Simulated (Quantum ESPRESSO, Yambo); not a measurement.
# BiSI (2H monolayer (Janus)): G0W0 with Yambo, start to end, part 3 of 3

Aim: the G0W0 gap of BiSI (2H monolayer (Janus)) on PBE, step by step.

Quantum ESPRESSO 7.5 and Yambo 5.3.0; PBE and many-body steps on it, plane waves. Known limits of the many-body steps: not at the basis limit; no spin-orbit coupling.

So far. Step 3 (Bands along the symmetry lines): The gap is 1.580 eV, −0.031 eV from the run before at this level. Step 4 (Empty states on the mesh, 6×6×1 mesh, 152 bands): On this mesh the gap is 1.580 eV.

### Step 6. Screening and self-energy, 6×6×1 mesh, 152 bands, screening to 108.8 eV

G0W0 replaces the xc potential by the self-energy, built once from these orbitals. Only a window of levels is corrected, while the sums run over the empty bands that the input names.

This step: G0W0 on PBE, plane waves, norm-conserving pseudopotentials.

gw1.in

```
HF_and_locXC
gw0
dyson
ppa
em1d
rim_cut
rim_w
RandQpts= 3000000
RandGvec= 100 RL
CUTGeo= "slab z"
RandGvecW= 9 RL
EXXRLvcs= 76 Ry
VXCRLvcs= 304 Ry
Chimod= "HARTREE"
% BndsRnXp
 1 | 152 |
%
NGsBlkXp= 8 Ry
% LongDrXp
 1 | 1 | 0 |
%
% GbndRnge
 1 | 152 |
%
DysSolver= "n"
ExtendOut
PPAPntXp= 27.21138 eV
% QPkrange
 1 | 1 | 26 | 29 |
 4 | 4 | 26 | 29 |
%
```

The run is started by

```bash
$ OMP_NUM_THREADS=1 mpirun -n 4 yambo -F gw1.in -J gw1 -C gw1 > gw1.log
```

The program printed:

```text
 Yambo, version 5.3.0

 [02] CORE Variables Setup
 =========================

  [... cell, symmetries and grids as in the set-up ...]

  [02.05] Energies & Occupations
  ==============================

  [X] === General ===
  [X] Electronic Temperature                        :  0.000000  0.000000 [eV K]
  [X] Bosonic    Temperature                        :  0.000000  0.000000 [eV K]
  [X] Finite Temperature mode                       : no
  [X] El. density                                   :  0.23344E+24 [cm-3]
  [X] Fermi Level                                   : -0.427118 [eV]

  [X] === Gaps and Widths ===
  [X] Conduction Band Min                           :  1.580414 [eV]
  [X] Valence Band Max                              :  0.000000 [eV]
  [X] Filled Bands                                  :  27
  [X] Empty Bands                                   :   28  152
  [X] Direct Gap                                    :  2.181812 [eV]
  [X] Direct Gap localized at k                     :  1
  [X] Indirect Gap                                  :  1.580414 [eV]
  [X] Indirect Gap between kpts                     :   1   4
  [X] Last valence band width                       :  0.668044 [eV]
  [X] 1st conduction band width                     :  0.824479 [eV]

 [03] Transferred momenta grid and indexing
 ==========================================

 IBZ Q-points                                      :   7
 BZ  Q-points                                      :   36

 K/Q-points units:
 rlu = crystal or reduced units; cc = cartesian coordinates; iku = interal k-units

 Q [1]          [rlu]:  0.000000  0.000000  0.000000
 Q [2]          [rlu]:  0.15246E-16  0.16667       0.0000
 Q [3]          [rlu]:  0.30491E-16  0.33333       0.0000
 Q [4]          [rlu]: -0.45737E-16 -0.50000       0.0000
 Q [5]          [rlu]:  0.166667  0.166667  0.000000
 Q [6]          [rlu]:  0.166667  0.333333  0.000000
 Q [7]          [rlu]:  0.333333  0.333333  0.000000

 [04] Coloumb potential Random Integration (RIM)
 ===============================================

 Performing RIM of v_slab

  [04.01] RIM initialization
  ==========================

  * Diagonal components only detected *

  8 x (sBL volume)        :  0.035311 [a.u.]
  sBZ random points       :  3000000
  Points outside the sBZ  :  24001124
  RL volume               :  0.158901 [a.u.]
  Integrated volume       :  0.158894 [a.u.]

  [04.02] RIM integrals
  =====================

  Gamma point sphere radius             :  0.036772 [a.u.]
  Points outside the sphere             :  2398760
  [Int_sBZ(q=0) 1/q^2]*(Vol_sBZ)^(-1/3) =:  7.494561
                                 should be <:  7.795600

  Summary of Coulomb integrals for non-metallic bands |Q|[au] RIM/Bare

  Q [1] 0.100000E-4 0.961384 * Q [2] 0.156609 0.999992
  Q [5] 0.271255 1.025020 * Q [3] 0.313218 1.023837
  Q [6] 0.414349 1.017595 * Q [4] 0.469827 1.014691
  Q [7] 0.542510 1.011196
  Non-periodic chartesian directions : none
  Optical renormalization            :  30.23562 [au]
  Polarizability dimension           : length

 [05] Coloumb potential CutOffslab
 =================================

 Cut directionsZ
 Slab Cutoff:Z
 Symmetry test passed : yes

 [06] Dipoles
 ============

  [06.01] Setup: observables and procedures
  =========================================

  [WARNING] [x,Vnl] slows the Dipoles computation. To neglect it rename the ns.kb_pp file

 [07] Dynamic Dielectric Matrix (PPA)
 ====================================

 [WR./gw1//ndb.pp]---------------------------------------------------------------
  Brillouin Zone Q/K grids (IBZ/BZ)                :    7   36    7   36
  RL vectors                                       :  20705 [WF]
  Coulomb cutoff potential                         : slab z
  Electronic Temperature                           :  0.000000 [K]
  Bosonic    Temperature                           :  0.000000 [K]
  PPA    diel. fun.  energies                      : Perdew, Burke & Ernzerhof(X)+Perdew, Burke & Ernzerhof(C)
  wavefunctions                                    : Perdew, Burke & Ernzerhof(X)+Perdew, Burke & Ernzerhof(C)
  Global Gauge                                     : length
  X matrix size                                    :   627
  X band range                                     :    1  152
  X e/h energy range                               : -1.000000 -1.000000 [eV]
  X Time ordering                                  : R
  X Hxc Kernel                                     : HARTREE
  X Drude frequency                                :  0.000000  0.000000
  X poles                                          :  100.0000 [o/o]
  RL vectors in the sum                            :  20705
  [r,Vnl] included                                 : yes
  Field direction                                  :  0.707107E-5  0.707107E-5   0.00000
  BZ energy Double Grid                            : no
  BZ energy DbGd points                            : 0
  BZ Q point size factor                           : -1.000000
  X Optical Averaged directions                    : none

 [08] Local Exchange-Correlation + Non-Local Fock
 ================================================

 [VXC] Plane waves :  139871
 [EXS] Plane waves :  17543

 QP @ state[ 1 ] K range:  1  1
 QP @ state[ 1 ] b range:  26  29
 QP @ state[ 2 ] K range:   4   4
 QP @ state[ 2 ] b range:  26  29

 [xc] Functional : Perdew, Burke & Ernzerhof(X)+Perdew, Burke & Ernzerhof(C)
 [xc] LIBXC used to calculate xc functional
  PP Number of Atomic Species                      :  3
  NLCC RL compoments                               :  139871
  PP Number of Atomic Species                      :  3
  NLCC RL compoments                               :  139871

 [xc] E_xc :  -41.04024 [Ha]
      E_xc :  -82.08048 [Ry]

  Local XC kind (lXC) : Perdew, Burke & Ernzerhof(X)+Perdew, Burke & Ernzerhof(C)
  Non-Local XC kind (nlXC) : Hartree-Fock

  Corrections @ K [1] :  [eV]
 <26|nlXC|26> = -16.28474  0.65334E-17 <26|lXC|26> = -13.85787  0.56645E-15
 <27|nlXC|27> = -16.28476  0.88701E-17 <27|lXC|27> = -13.85787 -0.18882E-15
 <28|nlXC|28> = -8.282534  0.78076E-18 <28|lXC|28> = -11.61351  0.24825E-26
 <29|nlXC|29> = -8.422031 -0.62087E-18 <29|lXC|29> = -12.10563 -0.57427E-32

  Corrections @ K [4] :  [eV]
 <26|nlXC|26> = -15.81243  0.12264E-16 <26|lXC|26> = -12.98262 -0.47204E-16
 <27|nlXC|27> = -15.99573  0.10211E-17 <27|lXC|27> = -13.29089  0.59005E-16
 <28|nlXC|28> = -7.670685  0.16637E-17 <28|lXC|28> = -10.84741 -0.14161E-15
 <29|nlXC|29> = -7.741479  0.23009E-18 <29|lXC|29> = -11.52561 -0.37763E-15

 [09] Dyson equation: Newton solver
 ==================================

  [09.01] RIM-W interpolation
  ===========================

  [WARNING] RIM-W works only for 2D semiconductors with slab cutoff
  Found compatible q grid: 2D
  q_min[ 1 ]:  0.16667      0.25606E-11   0.0000     [rlu]
   0.166667  0.083333  0.000000 [iku]
  q_min[ 2 ]:  0.15246E-16  0.16667       0.0000     [rlu]
   0.15246E-16  0.16667       0.0000     [iku]
  G-vectors :   9
  G-vectors loaded:   63
  Number of interpolated frequencies:  2

  Evaluating coefficients q = 0
  Evaluating coefficients q = 0

  [09.02] RIM-W integrals
  =======================

  8 x (sBL volume)        :  0.035311 [a.u.]
  sBZ random points       :  3000000
  Points outside the sBZ  :  24001124
  RL volume               :  0.158901 [a.u.]
  Integrated volume       :  0.158894 [a.u.]

  [09.03] RIM integrals
  =====================

  Comparison between head Wc = W - v averages: < Wc > [au] RIM-W/RIM

   < -Wc [Q = 1] > 0.282658E-1 0.302365E-4 * < -Wc [Q = 2] > 0.005156 0.005003
   < -Wc [Q = 3] > 0.101187E-2 0.995752E-3 * < -Wc [Q = 4] > 0.350397E-3 0.346911E-3
   < -Wc [Q = 5] > 0.001450 0.001423 * < -Wc [Q = 6] > 0.494560E-3 0.489765E-3
   < -Wc [Q = 7] > 0.239279E-3 0.237896E-3

  Comparison between head Wc = W - v averages: < Wc > [au] RIM-W/RIM

   < -Wc [G = 1,G`=0] > 0.282658E-1 0.302365E-4 * < -Wc [G = 2,G`=0] >-0.001622 0.000000
   < -Wc [G = 3,G`=0] >-0.001622 0.000000 * < -Wc [G = 4,G`=0] >-0.366499E-4  0.00000
   < -Wc [G = 5,G`=0] >-0.366483E-4  0.00000 * < -Wc [G = 6,G`=0] > 0.141776E-3  0.00000
   < -Wc [G = 7,G`=0] > 0.141774E-3  0.00000 * < -Wc [G = 8,G`=0] >-0.143813E-4  0.00000
   < -Wc [G = 9,G`=0] >-0.143816E-4  0.00000

 [10] G0W0 (W PPA)
 =================

 [  GW  ] Bands range     :    1  152
 [GW/PPA] G damping       :  0.100000 [eV]

 QP @ state[ 1 ] K range:  1  1
 QP @ state[ 1 ] b range:  26  29
 QP @ state[ 2 ] K range:   4   4
 QP @ state[ 2 ] b range:  26  29

  Sc/G bands                                       :    1  152
  Sc/G damping                                     :  0.100000 ev
  Sc bands terminator                              : no
  Sx RL components                                 :  17543

  QP @ state[ 1 ] K range                          :  1  1
  QP @ state[ 1 ] b range                          :  26  29
  QP @ state[ 2 ] K range                          :   4   4
  QP @ state[ 2 ] b range                          :  26  29
  GF energies kind                                 : Perdew, Burke & Ernzerhof(X)+Perdew, Burke & Ernzerhof(C)
  GF WF`s kind                                     : Perdew, Burke & Ernzerhof(X)+Perdew, Burke & Ernzerhof(C)
  Xs energies kind                                 : Perdew, Burke & Ernzerhof(X)+Perdew, Burke & Ernzerhof(C)
  Xs WF`s kind                                     : Perdew, Burke & Ernzerhof(X)+Perdew, Burke & Ernzerhof(C)

 [14] Game Over & Game summary
```

Hardware: 4 MPI ranks of Arm Neoverse V1, shared host.

Numbers from this step:

```
G0W0 gap on the points computed              : 2.665 eV
starting gap on the mesh                     : 1.580 eV
k of the valence top                         : 0, 0, 0
k of the conduction bottom                   : 0, -0.5, 0
least direct G0W0 gap on the computed points : 3.381 eV
Z at the valence top                         : 0.7652
Z at the conduction bottom                   : 0.7825
```

The gap on the mesh goes from 1.58 eV to 2.66 eV, a correction of +1.08 eV. The start differs from the 1.61 eV found before because the two sample other k points.

Limits: finite bands, cutoff and mesh; no spin-orbit coupling. v1 is the top filled band, c1 the lowest empty one. The levels before and after the correction (eV, zero at the valence-band top of each column):

```csv
,conduction bottom,valence top
Kohn-Sham,1.58,0.00
G0W0,2.66,0.00
```

```csv
,level,energy (eV)
Kohn-Sham,Γ v2-v1,0.000
Kohn-Sham,Γ c1,2.182
Kohn-Sham,Γ c2,2.571
Kohn-Sham,(0 -0.5 0) v2,-0.707
Kohn-Sham,(0 -0.5 0) v1,-0.630
Kohn-Sham,(0 -0.5 0) c1,1.580
Kohn-Sham,(0 -0.5 0) c2,3.254
G0W0,Γ v2-v1,0.000
G0W0,Γ c1,3.393
G0W0,Γ c2,3.871
G0W0,(0 -0.5 0) v2,-0.823
G0W0,(0 -0.5 0) v1,-0.717
G0W0,(0 -0.5 0) c1,2.665
G0W0,(0 -0.5 0) c2,4.522
```

### Step 7. Where the time went

Times are wall times on the hardware named with each run, good to a factor of about two.

```csv
step,time,memory (GiB)
ground state,41 s,0.79
bands along the symmetry lines,22 s,0.6
empty states on the mesh,85 s,1.3
```

### Step 8. What came out

* PBE gap: 1.58 eV, indirect
* G0W0 gap on the mesh: 2.66 eV
* GW settings: 6×6×1 mesh, 152 bands, screening to 108.8 eV, Godby-Needs plasmon pole
* known limits: not at the basis limit; no spin-orbit coupling

**Reading.** G0W0 moves the gap on the mesh from 1.58 eV to 2.66 eV (+1.08 eV), with Z of 0.77 and 0.78 at the edges. Only 2 of the mesh's irreducible points were corrected, so a valley elsewhere could overtake. The dearest step here is «screening and self-energy». Bands and cutoff are finite, so the gap is not at the basis limit. The miss can reach some tenths of an eV and take either sign; the mesh is an error of its own. In the G0W0 run levels were corrected at 2 k points alone, so a gap called «on the mesh» is the least over those, and an edge elsewhere would be missed. Where an edge is built on 6p states of lead, bismuth or thallium, scalar-relativistic gaps usually stand too wide, by a few tenths to over one eV. The many-body steps are scalar-relativistic: spin-orbit coupling is not in them.

[Paths, hosts, dates, memory and timing lines, banners, echoed tables and standing remarks are left out of the program output.]

[Logs are printed without paths, hosts, clocks, repeated set-up lines and the standing remarks that a program may print on its own settings, such as how far it seeks lower states.]

[Runs of the session that timed out or met a known fault of the program may be left out.]

[Hosts, paths, dates, database ids (printed as entryN), source tags and the programs' standing remarks are cut or masked in the printed files.]
